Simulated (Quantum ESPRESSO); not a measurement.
# Mg3ZnO4 (ordered alloy, x = 0.25, cubic ordering, run in its primitive cell, cell built by hand): band edges, effective masses and transport, part 3 of 6

How do electrons and holes move in Mg3ZnO4 (ordered alloy, x = 0.25, cubic ordering, run in its primitive cell, cell built by hand)? Find the band edges, their curvature and the transport coefficients against doping.

Quantum ESPRESSO 7.5; DFT PBEsol, scalar-relativistic, plane waves, GBRV ultrasoft pseudopotentials.

So far, gap on the ground-state mesh (eV): step 2 (a first look on a coarse mesh) 2.24; step 3 (relaxation) 2.24. The relaxed cell has a = 4.230 Å (conventional setting).

The structure was built from a prototype and need not be the compound's stable phase.

## 4. Ground state

The self-consistent density of the unstrained cell, on which its band runs build.

The input, scf.in:

```
 &control
    calculation='scf',
    prefix='x',
    outdir='./tmp',
    pseudo_dir='./pseudo',
    tprnfor=.true.,
    tstress=.true.,
 /
 &system
    ibrav=0,
    nat=8,
    ntyp=3,
    ecutwfc=45.0,
    ecutrho=270.0,
    occupations='fixed',
    nbnd=39,
 /
 &electrons
    conv_thr=1.0d-12,
    mixing_beta=0.7,
    electron_maxstep=100,
 /
ATOMIC_SPECIES
 Zn     65.3800  Zn.upf
 Mg     24.3050  Mg.upf
 O      15.9990  O.upf
CELL_PARAMETERS angstrom
     4.229553658    0.000000000    0.000000000
     0.000000000    4.229553658    0.000000000
     0.000000000    0.000000000    4.229553658
ATOMIC_POSITIONS crystal
 Zn     0.000000000   0.000000000   0.000000000
 Mg     0.000000000   0.500000000   0.500000000
 Mg     0.500000000   0.000000000   0.500000000
 Mg     0.500000000   0.500000000   0.000000000
 O      0.500000000   0.500000000   0.500000000
 O      0.500000000   0.000000000   0.000000000
 O      0.000000000   0.500000000   0.000000000
 O      0.000000000   0.000000000   0.500000000
K_POINTS automatic
 6 6 6 0 0 0
```

Run with:

```sh
$ OMP_NUM_THREADS=1 mpirun -n 8 pw.x -nk 8 -in scf.in > scf.out
```

Output:

```text
[banner, memory and clock lines left out]
Program PWSCF v.7.5

     Message from routine setup:
     using ibrav=0 with symmetry is DISCOURAGED, use correct ibrav instead

     G-vector sticks info

     bravais-lattice index     =            0
     lattice parameter (alat)  =       7.9927  a.u.
     unit-cell volume          =     510.5993 (a.u.)^3
     number of atoms/cell      =            8
     number of atomic types    =            3
     number of electrons       =        74.00
     number of Kohn-Sham states=           39
     kinetic-energy cutoff     =      45.0000  Ry
     charge density cutoff     =     270.0000  Ry
     scf convergence threshold =      1.0E-12
     mixing beta               =       0.7000
     number of iterations used =            8  plain     mixing
     Exchange-correlation= SLA  PW   PSX  PSC
                           (   1   4  10   8   0   0   0)

     celldm(1)=   7.992698  celldm(2)=   0.000000  celldm(3)=   0.000000
     celldm(4)=   0.000000  celldm(5)=   0.000000  celldm(6)=   0.000000

     crystal axes: (cart. coord. in units of alat)
               a(1) = (   1.000000   0.000000   0.000000 )
               a(2) = (   0.000000   1.000000   0.000000 )
               a(3) = (   0.000000   0.000000   1.000000 )

     reciprocal axes: (cart. coord. in units 2 pi/alat)
               b(1) = (  1.000000  0.000000  0.000000 )
               b(2) = (  0.000000  1.000000  0.000000 )
               b(3) = (  0.000000  0.000000  1.000000 )

     PseudoPot. # 1 for Zn read from file:
     ./pseudo/Zn.upf
     Pseudo is Ultrasoft, Zval = 20.0
     Using radial grid of  943 points,  6 beta functions with:
                l(1) =   0
                l(2) =   0
                l(3) =   1
                l(4) =   1
                l(5) =   2
                l(6) =   2
     Q(r) pseudized with  8 coefficients,  rinner =    1.100   1.100   1.100
                                                       1.100   1.100

     PseudoPot. # 2 for Mg read from file:
     ./pseudo/Mg.upf
     Pseudo is Ultrasoft, Zval = 10.0
     Using radial grid of  821 points,  7 beta functions with:
                l(1) =   0
                l(2) =   0
                l(3) =   0
                l(4) =   1
                l(5) =   1
                l(6) =   2
                l(7) =   2
     Q(r) pseudized with  8 coefficients,  rinner =    1.200   1.200   1.200
                                                       1.200   1.200

     PseudoPot. # 3 for O  read from file:
     ./pseudo/O.upf
     Pseudo is Ultrasoft + core correction, Zval =  6.0
     Using radial grid of  737 points,  5 beta functions with:
                l(1) =   0
                l(2) =   0
                l(3) =   1
                l(4) =   1
                l(5) =   2
     Q(r) pseudized with  8 coefficients,  rinner =    0.900   0.900   0.900
                                                       0.900   0.900

     atomic species   valence    mass     pseudopotential
     Zn               20.00    65.38000     Zn( 1.00)
     Mg               10.00    24.30500     Mg( 1.00)
     O                 6.00    15.99900     O ( 1.00)

     48 Sym. Ops., with inversion, found

   Cartesian axes

     site n.     atom                  positions (alat units)
         1        Zn     tau(   1) = (   0.0000000   0.0000000   0.0000000  )
         2        Mg     tau(   2) = (   0.0000000   0.5000000   0.5000000  )
         3        Mg     tau(   3) = (   0.5000000   0.0000000   0.5000000  )
         4        Mg     tau(   4) = (   0.5000000   0.5000000   0.0000000  )
         5        O      tau(   5) = (   0.5000000   0.5000000   0.5000000  )
         6        O      tau(   6) = (   0.5000000   0.0000000   0.0000000  )
         7        O      tau(   7) = (   0.0000000   0.5000000   0.0000000  )
         8        O      tau(   8) = (   0.0000000   0.0000000   0.5000000  )

     number of k points=    20
                       cart. coord. in units 2pi/alat
        k(    1) = (   0.0000000   0.0000000   0.0000000), wk =   0.0092593
        k(    2) = (   0.0000000   0.0000000   0.1666667), wk =   0.0555556
        k(    3) = (   0.0000000   0.0000000   0.3333333), wk =   0.0555556
        k(    4) = (   0.0000000   0.0000000  -0.5000000), wk =   0.0277778
        k(    5) = (   0.0000000   0.1666667   0.1666667), wk =   0.1111111
        k(    6) = (   0.0000000   0.1666667   0.3333333), wk =   0.2222222
        k(    7) = (   0.0000000   0.1666667  -0.5000000), wk =   0.1111111
        k(    8) = (   0.0000000   0.3333333   0.3333333), wk =   0.1111111
        k(    9) = (   0.0000000   0.3333333  -0.5000000), wk =   0.1111111
        k(   10) = (   0.0000000  -0.5000000  -0.5000000), wk =   0.0277778
        k(   11) = (   0.1666667   0.1666667   0.1666667), wk =   0.0740741
        k(   12) = (   0.1666667   0.1666667   0.3333333), wk =   0.2222222
        k(   13) = (   0.1666667   0.1666667  -0.5000000), wk =   0.1111111
        k(   14) = (   0.1666667   0.3333333   0.3333333), wk =   0.2222222
        k(   15) = (   0.1666667   0.3333333  -0.5000000), wk =   0.2222222
        k(   16) = (   0.1666667  -0.5000000  -0.5000000), wk =   0.0555556
        k(   17) = (   0.3333333   0.3333333   0.3333333), wk =   0.0740741
        k(   18) = (   0.3333333   0.3333333  -0.5000000), wk =   0.1111111
        k(   19) = (   0.3333333  -0.5000000  -0.5000000), wk =   0.0555556
        k(   20) = (  -0.5000000  -0.5000000  -0.5000000), wk =   0.0092593

     Dense  grid:    38161 G-vectors     FFT dimensions: (  45,  45,  45)

     Smooth grid:    20815 G-vectors     FFT dimensions: (  36,  36,  36)

     Check: negative core charge=   -0.000003

     Initial potential from superposition of free atoms

     starting charge      73.0992, renormalised to      74.0000
     Starting wfcs are   44 randomized atomic wfcs

     per-process dynamical memory:    42.5 Mb

     Self-consistent Calculation

     iteration #  1     ecut=    45.00 Ry     beta= 0.70
     Davidson diagonalization with overlap
     ethr =  1.00E-02,  avg # of iterations =  2.5

     total energy              =    -965.15770259 Ry
     estimated scf accuracy    <       2.24034360 Ry

     iteration #  2     ecut=    45.00 Ry     beta= 0.70
     Davidson diagonalization with overlap
     ethr =  3.03E-03,  avg # of iterations =  3.0

     total energy              =    -965.78945140 Ry
     estimated scf accuracy    <       3.16468137 Ry

     iteration #  3     ecut=    45.00 Ry     beta= 0.70
     Davidson diagonalization with overlap
     ethr =  3.03E-03,  avg # of iterations =  2.0

[...]
ethr =  1.20E-08,  avg # of iterations =  2.0

     total energy              =    -966.33965965 Ry
     estimated scf accuracy    <       0.00000085 Ry

     iteration #  9     ecut=    45.00 Ry     beta= 0.70
     Davidson diagonalization with overlap
     ethr =  1.15E-09,  avg # of iterations =  2.3

     total energy              =    -966.33965991 Ry
     estimated scf accuracy    <       0.00000009 Ry

     iteration # 10     ecut=    45.00 Ry     beta= 0.70
     Davidson diagonalization with overlap
     ethr =  1.20E-10,  avg # of iterations =  2.0

     total energy              =    -966.33965992 Ry
     estimated scf accuracy    <          9.4E-09 Ry

     iteration # 11     ecut=    45.00 Ry     beta= 0.70
     Davidson diagonalization with overlap
     ethr =  1.27E-11,  avg # of iterations =  2.0

     total energy              =    -966.33965992 Ry
     estimated scf accuracy    <          5.2E-10 Ry

     iteration # 12     ecut=    45.00 Ry     beta= 0.70
     Davidson diagonalization with overlap
     ethr =  6.97E-13,  avg # of iterations =  2.2

     total energy              =    -966.33965992 Ry
     estimated scf accuracy    <          4.2E-12 Ry

     iteration # 13     ecut=    45.00 Ry     beta= 0.70
     Davidson diagonalization with overlap
     ethr =  1.00E-13,  avg # of iterations =  2.0

     total energy              =    -966.33965992 Ry
     estimated scf accuracy    <          5.1E-12 Ry

     iteration # 14     ecut=    45.00 Ry     beta= 0.70
     Davidson diagonalization with overlap
     ethr =  1.00E-13,  avg # of iterations =  1.0

     End of self-consistent calculation

          k = 0.0000 0.0000 0.0000 (  2553 PWs)   bands (ev):

  -113.8181 -68.1807 -68.1807 -68.1807 -63.3961 -63.3876 -63.3876 -30.3976
   -30.3976 -30.3976 -30.3664 -30.3664 -30.3664 -30.3469 -30.3469 -30.3469
    -8.7446  -7.2160  -7.2160  -7.0669   4.2390   4.2390   4.2390   4.6848
     4.6848   4.6848   5.1249   5.1249   6.9561   6.9561   6.9561   7.1306
     7.1306   7.1306   8.4393   8.4393   8.4393  11.8280  15.5662

          k = 0.0000 0.0000 0.1667 (  2605 PWs)   bands (ev):

  -113.8181 -68.1809 -68.1808 -68.1808 -63.3956 -63.3881 -63.3876 -30.3957
   -30.3957 -30.3948 -30.3670 -30.3670 -30.3670 -30.3509 -30.3483 -30.3483
    -8.6413  -7.2924  -7.2006  -7.0715   4.0396   4.2484   4.2484   4.6862
     4.7589   4.7589   5.1251   5.1777   6.8135   6.8135   7.0213   7.0360
     7.1770   7.1770   7.9237   8.3496   8.3496  12.5588  15.9600

          k = 0.0000 0.0000 0.3333 (  2605 PWs)   bands (ev):

  -113.8181 -68.1809 -68.1809 -68.1808 -63.3943 -63.3894 -63.3876 -30.3911
   -30.3911 -30.3866 -30.3687 -30.3687 -30.3679 -30.3611 -30.3511 -30.3511
    -8.3587  -7.5602  -7.1697  -7.0420   3.6739   4.2458   4.2458   4.6890
     5.0008   5.0008   5.1257   5.4306   6.3854   6.3854   6.8114   6.8926
     7.2564   7.3953   7.3953   8.1257   8.1257  14.0442  16.5998

          k = 0.0000 0.0000-0.5000 (  2594 PWs)   bands (ev):

  -113.8181 -68.1809 -68.1809 -68.1807 -63.3932 -63.3904 -63.3876 -30.3882
   -30.3882 -30.3763 -30.3724 -30.3702 -30.3702 -30.3683 -30.3525 -30.3525
    -8.0349  -7.8820  -7.1541  -7.0220   3.5065   4.2379   4.2379   4.6905
     5.1261   5.2173   5.2173   5.8069   6.0811   6.0811   6.2745   6.7104
     7.2685   7.5887   7.5887   7.9357   7.9357  15.1378  16.3300

          k = 0.0000 0.1667 0.1667 (  2610 PWs)   bands (ev):

[...]
7.1717   7.3766   7.4341   8.2480   8.5081  13.0777  16.2980

          k = 0.0000 0.1667 0.3333 (  2629 PWs)   bands (ev):

[...]
7.2612   7.3419   7.7002   7.9937   8.4675  14.3309  16.8677

          k = 0.0000 0.1667-0.5000 (  2606 PWs)   bands (ev):

[...]
7.3496   7.4811   7.7625   7.9292   8.3312  15.3704  16.4995

          k = 0.0000 0.3333 0.3333 (  2606 PWs)   bands (ev):

[...]
7.4778   7.4932   7.6724   7.9044   9.0173  15.1695  17.4542

          k = 0.0000 0.3333-0.5000 (  2608 PWs)   bands (ev):

[...]
7.3536   7.5372   7.7021   7.9227   9.2273  16.0596  16.9166

          k = 0.0000-0.5000-0.5000 (  2624 PWs)   bands (ev):

[...]
7.0425   7.8230   7.8503   7.8503   9.5879  16.9042  17.3058

          k = 0.1667 0.1667 0.1667 (  2629 PWs)   bands (ev):

[...]
7.2909   7.4575   7.4575   8.4343   8.4343  13.4688  16.5610

          k = 0.1667 0.1667 0.3333 (  2604 PWs)   bands (ev):

[...]
7.2867   7.6455   7.6798   8.2309   8.5007  14.5261  16.9964

          k = 0.1667 0.1667-0.5000 (  2596 PWs)   bands (ev):

[...]
7.4881   7.6812   7.9335   7.9542   8.4460  15.5047  16.5095

          k = 0.1667 0.3333 0.3333 (  2589 PWs)   bands (ev):

[...]
7.5252   7.7100   7.9386   8.0793   8.9883  15.1710  17.3084

          k = 0.1667 0.3333-0.5000 (  2598 PWs)   bands (ev):

[...]
7.5943   7.7360   7.8744   7.9540   9.2141  15.9580  16.6311

          k = 0.1667-0.5000-0.5000 (  2588 PWs)   bands (ev):

[...]
7.5722   7.8230   7.9041   7.9041   9.5877  16.6461  16.8419

          k = 0.3333 0.3333 0.3333 (  2608 PWs)   bands (ev):

[...]
7.6361   7.9873   7.9873   8.9109   8.9109  15.3498  17.0118

          k = 0.3333 0.3333-0.5000 (  2606 PWs)   bands (ev):

[...]
7.7345   7.9195   8.0127   8.8564   9.2740  15.8227  16.2046

          k = 0.3333-0.5000-0.5000 (  2584 PWs)   bands (ev):

  -113.8181 -68.1808 -68.1807 -68.1807 -63.3904 -63.3904 -63.3904 -30.4181
   -30.3974 -30.3937 -30.3937 -30.3510 -30.3499 -30.3499 -30.3468 -30.3467
    -7.4462  -7.4316  -7.4316  -7.2468   2.8783   3.3678   3.4377   3.4377
     3.6951   3.8407   5.4433   5.4433   5.5475   7.6181   7.6181   7.8086
     7.8230   8.0086   8.0086   8.9859   9.5874  16.0462  16.0656

          k =-0.5000-0.5000-0.5000 (  2608 PWs)   bands (ev):

  -113.8181 -68.1808 -68.1808 -68.1808 -63.3904 -63.3904 -63.3904 -30.4227
   -30.3974 -30.3974 -30.3974 -30.3469 -30.3469 -30.3467 -30.3467 -30.3467
    -7.4105  -7.4105  -7.4105  -7.2254   2.6664   3.2481   3.2481   3.2481
     3.6951   3.6951   5.4678   5.4678   5.4678   7.8229   7.8229   7.8229
     8.0676   8.0676   8.0676   9.5871   9.5871  15.7152  15.7152

     highest occupied, lowest unoccupied level (ev):     9.5879   11.8280

!    total energy              =    -966.33965992 Ry
     estimated scf accuracy    <          3.6E-13 Ry

     The total energy is the sum of the following terms:
     one-electron contribution =    -655.30742925 Ry
     hartree contribution      =     354.40017197 Ry
     xc contribution           =    -121.34743425 Ry
     ewald contribution        =    -544.08496838 Ry

     convergence has been achieved in  14 iterations

     Forces acting on atoms (cartesian axes, Ry/au):

     atom    1 type  1   force =     0.00000000    0.00000000    0.00000000
     atom    2 type  2   force =     0.00000000    0.00000000    0.00000000
     atom    3 type  2   force =     0.00000000    0.00000000    0.00000000
     atom    4 type  2   force =     0.00000000    0.00000000    0.00000000
     atom    5 type  3   force =     0.00000000    0.00000000    0.00000000
     atom    6 type  3   force =     0.00000000    0.00000000    0.00000000
     atom    7 type  3   force =     0.00000000    0.00000000    0.00000000
     atom    8 type  3   force =     0.00000000    0.00000000    0.00000000

     Total force =     0.000000     Total SCF correction =     0.000000

     Computing stress (Cartesian axis) and pressure

          total   stress  (Ry/bohr**3)                   (kbar)     P=       -0.00
  -0.00000001   0.00000000   0.00000000           -0.00        0.00        0.00
   0.00000000  -0.00000001   0.00000000            0.00       -0.00        0.00
   0.00000000   0.00000000  -0.00000001            0.00        0.00       -0.00

     XML data file, charge density, pseudopotentials, collected wavefunctions
```

Run time: 19 s. Hardware: 8 MPI ranks of Arm Neoverse N1, shared host; peak memory 0.1 GiB; 2.4 min of CPU time.

Numbers from this step:

```
pressure : 0 GPa
```

At this level the gap is 2.24 eV on the k-mesh of the self-consistent run, which can miss the band edges.

(Continued in part 4 of 6.)

[Launcher and loader lines and one remark on files are left out of these logs.]

[Logs are printed without paths, hosts, clocks, repeated set-up lines and the standing remarks that a program may print on its own settings, such as how far it seeks lower states.]

[Hosts, paths, dates, database ids (printed as entryN), source tags and the programs' standing remarks are cut or masked in the printed files.]
